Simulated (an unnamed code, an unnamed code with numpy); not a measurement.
# Calculated records

```json
{"subject": "Zn2SeS ([001] superlattice of 2 + 2 monolayers, cell built by hand): band edges, effective masses and transport", "lattice_ang": [[3.912, 0.0, 0.0], [0.0, 3.912, 0.0], [0.0, 0.0, 11.0381]], "atoms": [["Zn", 0.0, 0.0, 0.7367], ["Se", 0.0, 0.5, 0.8684], ["Zn", 0.5, 0.5, 0.0], ["Se", 0.5, 0.0, 0.1316], ["Zn", 0.0, 0.0, 0.2633], ["S", 0.0, 0.5, 0.3817], ["Zn", 0.5, 0.5, 0.5], ["S", 0.5, 0.0, 0.6183]], "method": "DFT r2SCAN, scalar-relativistic, plane waves, PAW; PAW set soft_1", "program": "unnamed code and the unnamed code with numpy post-processing", "settings_of_one_run": "cutoff 500 eV, 6×6×2 k-mesh, fixed occupations, PAW set soft 1", "cost": "6 runs, 8.6 min in all on 4 threads of Intel Xeon at 2.50GHz (Skylake/Cascade Lake), shared host (the runs of this entry)", "notes": "The structure was built from a prototype and need not be the compound’s stable phase. Semilocal functionals usually give gaps that are too small, and light masses that are too light along with them. Spin–orbit coupling is left out, which can shift and split bands of the heavier elements. The cell was built by hand with ideal stacking and relaxed free-standing, without a substrate.", "results": {"gap": "2.171 eV, direct", "valence_band_maximum": "Γ", "conduction_band_minimum": "Γ", "electron_masses_m": "0.155, 0.155, 0.156", "hole_masses_along_100_from_the_top_branch_down_m": "4.03, 0.139, 0.651", "hole_masses_along_001_from_the_top_branch_down_m": "0.74, 0.74, 0.17", "seebeck_coefficient_at_300_k_p_type_1e19_cm_minus3_x_y_z": "371, 371, 350 µV/K"}}
```

[Launcher and loader lines and one remark on files are left out of these logs.]

[Logs are printed without paths, hosts, clocks, repeated set-up lines and the standing remarks that a program may print on its own settings, such as how far it seeks lower states.]

[Hosts, paths, dates, database ids (printed as entryN), source tags and the programs' standing remarks are cut or masked in the printed files.]
